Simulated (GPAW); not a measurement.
Entries from a set of simulations; values are calculated unless marked as measured.

```xyz
11
Lattice="9.000 0.000 0.000 0.000 9.000 0.000 0.000 0.000 23.988" Properties=species:S:1:pos:R:3 subject="The basis that the transmission of a Si chain with one P atom in line needs" method="GPAW LCAO, PAW setups; Landauer transmission from Green's functions with principal layers (ASE), zero bias (and 1 further level or step)" program="GPAW 26.7.0" settings_of_one_run="DZP basis, PBE, grid spacing 0.2 Å, smearing width 0.1 eV, energies (-3, 3, 0.075) eV, broadening 0.0001 eV, 1×1×3 SCF mesh, 17 k-points along the leads, period 6.6 Å, temperature 77 K, bias (0.1, 0.2, 0.5, 1, 1.5, 2) V" cost="6 runs, 4.6 min in all on 1 thread of Arm Neoverse N1, shared host (the runs of this entry)" notes="The geometry was built from estimated bond lengths and not relaxed, so the numbers describe this model structure. The run had no spin polarisation, so a magnetic state, which chains and small molecules with open shells often have, wasn’t tested. The currents use the zero-bias T(E) throughout, which holds only while the bias is small against the distance to the nearest feature." conductance="2.84 G₀" transmission_at_the_fermi_level_mean_of_the_spins="2.84" thermopower="about 0 (under 1.5 μV/K)"
Si    4.500    4.500    1.100
Si    4.500    4.500    3.300
Si    4.500    4.500    5.500
Si    4.500    4.500    7.700
Si    4.500    4.500    9.900
P     4.500    4.500   11.994
Si    4.500    4.500   14.088
Si    4.500    4.500   16.288
Si    4.500    4.500   18.488
Si    4.500    4.500   20.688
Si    4.500    4.500   22.888
```

[Logs are printed without paths, hosts, clocks, repeated set-up lines and the standing remarks that a program may print on its own settings, such as how far it seeks lower states.]

[Hosts, paths, dates, database ids (printed as entryN), source tags and the programs' standing remarks are cut or masked in the printed files.]
